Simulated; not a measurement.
# What other settings do to the phonons of CSeS (built on the sites of a database entry of CSO)

Which inputs matter for the phonons of CSeS (built on the sites of a database entry of CSO), and which break the run?

Main program and level: unnamed code; DFT PBEsol, scalar-relativistic, plane waves, PAW.

The structure was built from a prototype and need not be the compound's stable phase.

## 1. Set-up

It takes space group R3m (No. 160, trigonal). The conventional cell has a = 6.659 Å, b = 6.659 Å, c = 6.901 Å, α = 90.00°, β = 90.00°, γ = 120.00°. Nearest to C lie 1 S at 1.55 Å and 1 Se at 1.70 Å. S has 1 C at 1.55 Å nearest. Nearest to Se lie 1 C at 1.70 Å. Farther neighbours and most contacts between anions are not listed.

Coordinates:

```cif
data_structure
_symmetry_space_group_name_H-M 'R3m:H'
_symmetry_Int_Tables_number 160
_cell_length_a 6.6593
_cell_length_b 6.6593
_cell_length_c 6.9010
_cell_angle_alpha 90.000
_cell_angle_beta 90.000
_cell_angle_gamma 120.000
_cell_volume 265.04
loop_
_atom_site_label
_atom_site_type_symbol
_atom_site_symmetry_multiplicity
_atom_site_Wyckoff_symbol
_atom_site_fract_x
_atom_site_fract_y
_atom_site_fract_z
_atom_site_occupancy
C1 C 3 a 0.00000 0.00000 0.76984 1
S1 S 3 a 0.00000 0.00000 0.54458 1
Se1 Se 3 a 0.00000 0.00000 0.01578 1
```

## 2. Zone-centre response

The cell comes from relaxations at this level that are not shown. The zone centre comes first: it holds the modes that light can see, as far as symmetry allows. The response to a homogeneous field gives the Born charges and the dielectric tensor, and its change with displacement the Raman tensors.

input.yaml reads:

```yaml
crystal:
  lattice:
    - [3.3296575095, 1.922377031, 2.3003501208]
    - [-3.3296575095, 1.922377031, 2.3003501208]
    - [0.0, -3.8447589472, 2.3003460382]
  atoms:
    - { symbol: C, position: [0.7698437678, 0.7698437678, 0.7698437678] }
    - { symbol: S, position: [0.5445756631, 0.5445756631, 0.5445756631] }
    - { symbol: Se, position: [1.0157805691, 1.0157805691, 1.0157805691] }
kpoints:
  mp_grid: { grid: [6, 6, 6] }
hamiltonian:
  xc: pbesol
scf:
  occupations: { method: fixed }
output:
  eigenvalues: true
phonons:
  method: dfpt
  dielectric: true
  rigid_motions: translations
  raman: true
```

On the command line:

```bash
> dft run input.yaml --threads 4 --pin off --max-ram 7168MiB --backend cpu --events-out ev --progress --plain --runs-dir out
```

Numbers of over 12 decimals in the logs are rounded to 6 here.

The program printed:

```text
Engine: dft, aarch64-unknown-linux-gnu
Pseudopotentials: kind: paw
Pseudopotential: C, paw, valence charge 4, recommended cutoff 420 eV (normal), C.paw
Pseudopotential: S, paw, valence charge 6, recommended cutoff 420 eV (normal), S.paw
Pseudopotential: Se, paw, valence charge 16, recommended cutoff 420 eV (normal), Se.paw
Functional definition: PBEsol
  exchange = pbesol_x
  correlation = pbesol_c
Crystal: 3 atoms, lattice volume = 88.345 Å³
Basis set: ecut = 420 eV, 1723 PW (Γ), exchange–correlation on 60×60×60 points (8 copies of the dense FFT grid, shifted against one another)
Bands: 17, of which v1, the nominal top of the filled ones, is band 13 counted from 1 (12 counted from 0)
Symmetry: 6 space group operations
k-points: 68 of 216 (irreducible under 2 space group operations, time reversal used)
Non-local potential: C, projectors of the file, l = 0: 2, l = 1: 2, l = 2: 1
Non-local potential: S, projectors of the file, l = 0: 2, l = 1: 2, l = 2: 2
Non-local potential: Se, projectors of the file, l = 0: 2, l = 1: 2, l = 2: 3, l = 3: 1
PAW form: soft (Blöchl's): semilocal exchange-correlation on the pseudo side does not see the compensation charge
PAW frozen core: C, regenerated for the run's functional, and the local potential with it (the file was generated under x = pbe(κ = 0.804, μ = 0.219515), c = pbe(β = 0.066725))
PAW frozen core: S, regenerated for the run's functional, and the local potential with it (the file was generated under x = pbe(κ = 0.804, μ = 0.219515), c = pbe(β = 0.066725))
PAW frozen core: Se, regenerated for the run's functional, and the local potential with it (the file was generated under x = pbe(κ = 0.804, μ = 0.219515), c = pbe(β = 0.066725))
PAW one-centre angular grid: C, 110 points (default); XC on 64 Gauss nodes
PAW one-centre angular grid: S, 110 points (default); XC on 64 Gauss nodes
PAW one-centre angular grid: Se, 590 points (default); XC on 64 Gauss nodes
Initial density: superposition of atomic densities (neutral atoms: chi_scale 0, normalization atom), corrected by the library's trained network
Initial wavefunctions: pseudopotential atomic-orbital guess
Functional: x = pbesol(κ = 0.804, μ = 0.123457), c = pbesol(β = 0.046)
SCF iter   1: F=—  HF=-6553.984164 eV  |F-HF|=—  |Δ(HF+E_count)|=         —  Δρ=4.12e-3  dr2=2.63e-2  ethr=1.77e-3  ⟨swp⟩=5.0  Hψ=5422  notcnv=0  defer=136
preconditioner: auto → Resta (q_TF=auto, 2.225 Å⁻¹)  ε∞=3.2  [insulator: Δε(μ)=2.567 eV  Ē_g=10.564 eV  n_scr=18 (ndim 8)  ℏωp=15.8 eV  f_vac=0.131  ε∞_Penn≈3.2]
SCF iter   2: F=—  HF=-6553.978683 eV  |F-HF|=—  |Δ(HF+E_count)|=   5.48e-3  Δρ=1.84e-3  dr2=3.97e-3  ethr=1.01e-4  ⟨swp⟩=2.0  Hψ=2178  notcnv=0  defer=136
SCF iter   3: F=—  HF=-6553.978591 eV  |F-HF|=—  |Δ(HF+E_count)|=   9.19e-5  Δρ=7.94e-4  dr2=6.88e-4  ethr=1.53e-5  ⟨swp⟩=2.0  Hψ=1768  notcnv=0  defer=136
SCF iter   4: F=—  HF=-6553.979001 eV  |F-HF|=—  |Δ(HF+E_count)|=   4.10e-4  Δρ=2.01e-4  dr2=7.08e-5  ethr=2.65e-6  ⟨swp⟩=2.3  Hψ=1687  notcnv=0  defer=136
SCF iter   5: F=—  HF=-6553.979047 eV  |F-HF|=—  |Δ(HF+E_count)|=   4.54e-5  Δρ=7.12e-5  dr2=5.27e-6  ethr=2.72e-7  ⟨swp⟩=2.0  Hψ=1617  notcnv=0  defer=124
SCF iter   6: F=—  HF=-6553.979057 eV  |F-HF|=—  |Δ(HF+E_count)|=   9.93e-6  Δρ=2.83e-5  dr2=1.44e-6  ethr=2.03e-8  ⟨swp⟩=2.1  Hψ=1748  notcnv=0
SCF iter   7: F=—  HF=-6553.979056 eV  |F-HF|=—  |Δ(HF+E_count)|=   2.32e-7  Δρ=9.62e-6  dr2=1.09e-7  ethr=5.54e-9  ⟨swp⟩=2.9  Hψ=2049  notcnv=0
SCF iter   8: F=—  HF=-6553.979056 eV  |F-HF|=—  |Δ(HF+E_count)|=   8.18e-8  Δρ=3.59e-6  dr2=1.85e-8  ethr=4.20e-10  ⟨swp⟩=2.1  Hψ=1690  notcnv=0
SCF iter   9: F=—  HF=-6553.979057 eV  |F-HF|=—  |Δ(HF+E_count)|=   9.23e-9  Δρ=1.41e-6  dr2=2.71e-9  ethr=7.11e-11  ⟨swp⟩=2.0  Hψ=1531  notcnv=0
SCF iter  10: F=-6553.979057 eV  HF=-6553.979057 eV  |F-HF|=4.37e-11  |Δ(HF+E_count)|=   1.16e-9  Δρ=1.32e-7  dr2=1.70e-11  ethr=1.00e-12  ⟨swp⟩=7.7  Hψ=7927  notcnv=0
SCF 1 converged in 10 iterations: F = -6553.979057 eV  dr2 = 1.70e-11
  greatest PAW one-centre occupation: 1.000 electrons in one spin orbital (limit 2), on the Se atom at site 2 (counted from 0), in its partial waves of l = 2
NSCF: frozen V_eff on 2 k-points
DFPT response loops at Γ: preconditioner auto → none (the input reference at scf.mixing.eps_inf says where Resta's filter doesn't serve); β = 0.50; Broyden in place of MSR1
── the response to a field inside a basis, on 10×10×10 k-points: an SCF that follows is theirs, and a resumed run solves both again ──
Bands: 14, of which v1, the nominal top of the filled ones, is band 13 counted from 1 (12 counted from 0)
k-points: 110 of 1000 (time reversal used)
Initial density: handed on by an earlier stage of this run
Initial wavefunctions: pseudopotential atomic-orbital guess (no wavefunctions were taken with the density)
Eigensolver: Dense (110 Hₖ)
SCF iter   1: F=—  HF=-6553.978021 eV  |F-HF|=—  |Δ(HF+E_count)|=         —  Δρ=1.18e-4  dr2=2.78e-6  ethr=1.00e-1
preconditioner: auto → Resta (q_TF=auto, 2.225 Å⁻¹)  ε∞=4.3  [insulator: Δε(μ)=2.531 eV  Ē_g=8.741 eV  n_scr=18 (ndim 8)  ℏωp=15.8 eV  f_vac=0.116  ε∞_Penn≈4.3]
SCF iter   2: F=—  HF=-6553.978023 eV  |F-HF|=—  |Δ(HF+E_count)|=   2.15e-6  Δρ=6.12e-5  dr2=8.46e-7  ethr=1.07e-8
SCF iter   3: F=—  HF=-6553.978024 eV  |F-HF|=—  |Δ(HF+E_count)|=   9.46e-7  Δρ=2.29e-5  dr2=1.76e-7  ethr=3.25e-9
SCF iter   4: F=—  HF=-6553.978024 eV  |F-HF|=—  |Δ(HF+E_count)|=   9.63e-8  Δρ=3.43e-6  dr2=4.43e-9  ethr=6.78e-10
SCF iter   5: F=—  HF=-6553.978024 eV  |F-HF|=—  |Δ(HF+E_count)|=   3.41e-9  Δρ=7.31e-7  dr2=4.71e-10  ethr=1.70e-11
SCF iter   6: F=—  HF=-6553.978024 eV  |F-HF|=—  |Δ(HF+E_count)|=  2.20e-10  Δρ=2.85e-7  dr2=1.15e-10  ethr=1.81e-12
SCF iter   7: F=-6553.978024 eV  HF=-6553.978024 eV  |F-HF|=1.09e-11  |Δ(HF+E_count)|=  1.73e-11  Δρ=9.27e-8  dr2=6.62e-12  ethr=1.00e-12
SCF 1 converged in 7 iterations: F = -6553.978024 eV  dr2 = 6.62e-12
DFPT response loops at Γ: mixed as the last ones told, above
DFPT response loops at Γ: mixed as the last ones told, above
SCF converged after 10 iterations
Free energy (F): -6553.979057 eV
Harris-Foulkes:  -6553.979057 eV  (|F-HF|=4.37e-11)
Internal energy: -6553.979057 eV  (E = F + TS)
E sigma→0 (E₀):  -6553.979057 eV
Fermi energy:    1.321326 eV
--- Per-component energies (eV) ---
  E_band       = -529.711813
  E_kinetic    = 307.385633
  E_local      = -3538.089681  (includes V_loc(G=0)·N_el)
  E_nonlocal   = -535.063477
  E_hartree    = 1634.215277
  E_xc         = -242.603503
  E_vxc        = -238.514465  (∫ρ·V_xc dr)
  E_paw        = -2547.257300  (= ΣΔE_a)
  E_vpaw       = 206.140235  (= ΣTr[D̂ρ^β])
  E_aug_tail   = -0.000581  (compensation charges beyond the density's cutoff)
  E_ewald      = -1633.656925
  E_core_change = 1.091500  (= ΣΔE_core)
  E_smearing   = -0.000000  (= −TS)
  E_closure    = -0.000000  (closes the sum)
  Σ components = -6553.979057   (vs F -6553.979057, Δ=0.00e0)
--- Band table (eV; the first three rows and the last of 68) ---
  k-point 0: bands = [... 9 lower, -1.5392, -1.5392, 0.3450, 0.3450, 4.1786, 4.1786, 5.8255, 7.1170]
  k-point 1: bands = [... 9 lower, -1.7454, -1.5570, 0.4079, 0.4486, 4.1141, 4.2526, 6.3070, 7.3615]
  k-point 2: bands = [... 9 lower, -2.0320, -1.5886, 0.3948, 0.6688, 3.9566, 4.5905, 7.3294, 7.9227]
  k-point 67: bands = [... 9 lower, -2.4134, -2.4134, 0.2639, 0.2639, 5.0705, 5.0705, 7.1519, 8.7905]
--- Phonons (Γ-DFPT): 6 representative perturbations + reference, on 68 of 216 k-points (Σ response iterations 20) ---
  k mesh reduced under 2 symmetry operations, with k and −k counted as one. Each operation leaves every solved perturbation unchanged. A smaller set is not considered because the run solves the response to a homogeneous field
  ASR residual: 1.319e-4 → 0.000e0 eV/Å²; symmetrization residual: 2.392e-6 eV/Å²
  ASR residual per site (eV/Å²): 1.32e-4 5.76e-5 3.44e-6
  Γ frequencies (cm⁻¹): 0.00 0.00 0.00 43.14 43.14 333.74 333.74 513.00 1408.52
  ε∞ (high-frequency dielectric tensor):
        2.584684     0.000000     0.000000
        0.000000     2.584684    -0.000002
        0.000000    -0.000002     5.642745
  ε⁰ (static dielectric tensor: ions relaxed, cell fixed):
        2.684257     0.000000     0.000000
        0.000000     2.684257    -0.000002
        0.000000    -0.000002     6.131061
  ε⁰ − ε∞ (ionic part):
        0.099573     0.000000     0.000000
        0.000000     0.099573    -0.000000
        0.000000    -0.000000     0.488316
  softest optical mode at Γ: 43.14 cm⁻¹; the repairs (sum rule, projections) moved no ω² at Γ by more than (1.86 cm⁻¹)²
  Born effective charges Z* (e; rows j = field, columns β = displacement):
    site 0:
        -0.45448    0.00000    0.00000
         0.00000   -0.45448   -0.00000
        -0.00000   -0.00000    4.25087
    site 1:
         0.21879   -0.00000   -0.00000
        -0.00000    0.21879    0.00000
         0.00000    0.00000   -2.45371
    site 2:
         0.23569   -0.00000   -0.00000
        -0.00000    0.23569    0.00000
         0.00000    0.00000   -1.79716
  Z* charge neutrality: 7.468e-4 e pre-enforcement
  solved inside a basis spanned on kpoints, on 10×10×10 k-points: ε∞ is read to err by 1.5e-2, Z* by 1.7e-2 e (field_mesh: kpoints solves on kpoints); Z* is corrected for what the basis lacks
  Raman tensors (in the event stream and the table raman_tensors.tsv): an entry may err by 9.3e-2 Å², one of the second-order susceptibility by 4.0e-2 pm/V (basis, points and sum rule); their sum over the sites missed zero by 5.946e-5 Å² ahead of its enforcement
  optical modes at Γ without the LO–TO term, one row a degenerate level:
      ω (cm⁻¹)  modes    IR ((D/Å)²/amu)  static Raman (Å⁴/amu)  depolarisation
         43.14      2             0.0004               190.0966           0.750
        333.74      2             0.8944                 9.8151           0.750
        513.00      1             0.0219               538.2551           0.137
       1408.52      1            39.9630                24.8581           0.175
  optical modes at Γ + LO–TO along q̂ = [1.0000, 0.0000, 0.0000]:
      ω (cm⁻¹)  modes    IR ((D/Å)²/amu)  static Raman (Å⁴/amu)  depolarisation
         43.14      1             0.0002                95.0483           0.750
         43.16      1             0.0002                95.3023           0.750
        333.74      1             0.4472                 4.9076           0.750
        339.95      1             0.4472                 2.7113           0.750
        513.00      1             0.0219               538.2551           0.137
       1408.52      1            39.9630                24.8581           0.175
  optical modes at Γ + LO–TO along q̂ = [0.0000, 1.0000, 0.0000]:
      ω (cm⁻¹)  modes    IR ((D/Å)²/amu)  static Raman (Å⁴/amu)  depolarisation
         43.14      1             0.0002                95.0483           0.750
         43.16      1             0.0002                95.3023           0.750
        333.74      1             0.4472                 4.9076           0.750
        339.95      1             0.4472                 2.7113           0.750
        513.00      1             0.0219               538.2551           0.137
       1408.52      1            39.9630                24.8581           0.175
  optical modes at Γ + LO–TO along q̂ = [0.0000, 0.0000, 1.0000]:
      ω (cm⁻¹)  modes    IR ((D/Å)²/amu)  static Raman (Å⁴/amu)  depolarisation
         43.14      2             0.0004               190.0966           0.750
        333.74      2             0.8944                 9.8151           0.750
        513.09      1             0.0181               533.9949           0.138
       1467.96      1            39.9667                15.6965           0.748
```

Elapsed: 3 min, on 4 threads of Arm Neoverse V1, shared host; peak memory 1.3 GiB.

This step gave:

```
gap on the k-mesh                                       : 2.540 eV
volume per atom                                         : 29.45 Å³
sum-rule residual before enforcement                    : 1.32e-4 eV/Å²
miss of the charge sum rule                             : 7.47e-4 e
estimated error of the dielectric tensor                : 0.01477
estimated error of the Born charges                     : 0.01706 e
point group                                             : 3m
highest optical mode at the zone centre (no LO-TO term) : 1409 cm⁻¹
lowest optical zone-centre mode                         : 43.14 cm⁻¹
mean high-frequency dielectric constant                 : 3.604
largest Born charge (third of the trace)                : 1.114 e
mean static dielectric constant                         : 3.833
top of the zone-centre spectrum with the field          : 1468 cm⁻¹
```

Without the LO-TO term. Patterns of degenerate modes are one choice out of their space. The modes at Γ (shares of kinetic energy by element, %):

| mode | frequency (cm⁻¹) | symmetry | C % | S % | Se % |
| --- | --- | --- | --- | --- | --- |
| 1 | 0.0 | acoustic | 10 | 26 | 64 |
| 2 | 0.0 | acoustic | 10 | 26 | 64 |
| 3 | 0.0 | acoustic | 10 | 26 | 64 |
| 4 | 43.1 | E | 2 | 65 | 33 |
| 5 | 43.1 | E | 2 | 65 | 33 |
| 6 | 333.7 | E | 88 | 9 | 3 |
| 7 | 333.7 | E | 88 | 9 | 3 |
| 8 | 513.0 | A1 | 4 | 62 | 34 |
| 9 | 1408.5 | A1 | 86 | 12 | 2 |

Displacements in mode 4 (43.1 cm⁻¹), the largest set to 1:
```
C1   0.29 -0.18  0.00
S2   1.00 -0.62  0.00
Se3 -0.45  0.28  0.00
```

Displacements in mode 7 (333.7 cm⁻¹), the largest set to 1:
```
C1   1.00  0.00  0.00
S2  -0.19  0.00  0.00
Se3 -0.07  0.00  0.00
```

Before it was imposed, the acoustic sum rule was missed by 1.3e-4 eV/Å² and the charge sum rule by 7.5e-4 e. Small misses are needed for a sound result but don't prove that mesh and cutoff are converged. The lowest optical mode is real, 43.1 cm⁻¹.

(Continued in part 2 of 3.)

[Logs are printed without paths, hosts, clocks, repeated set-up lines and the standing remarks that a program may print on its own settings, such as how far it seeks lower states.]

[Hosts, paths, dates, database ids (printed as entryN), source tags and the programs' standing remarks are cut or masked in the printed files.]
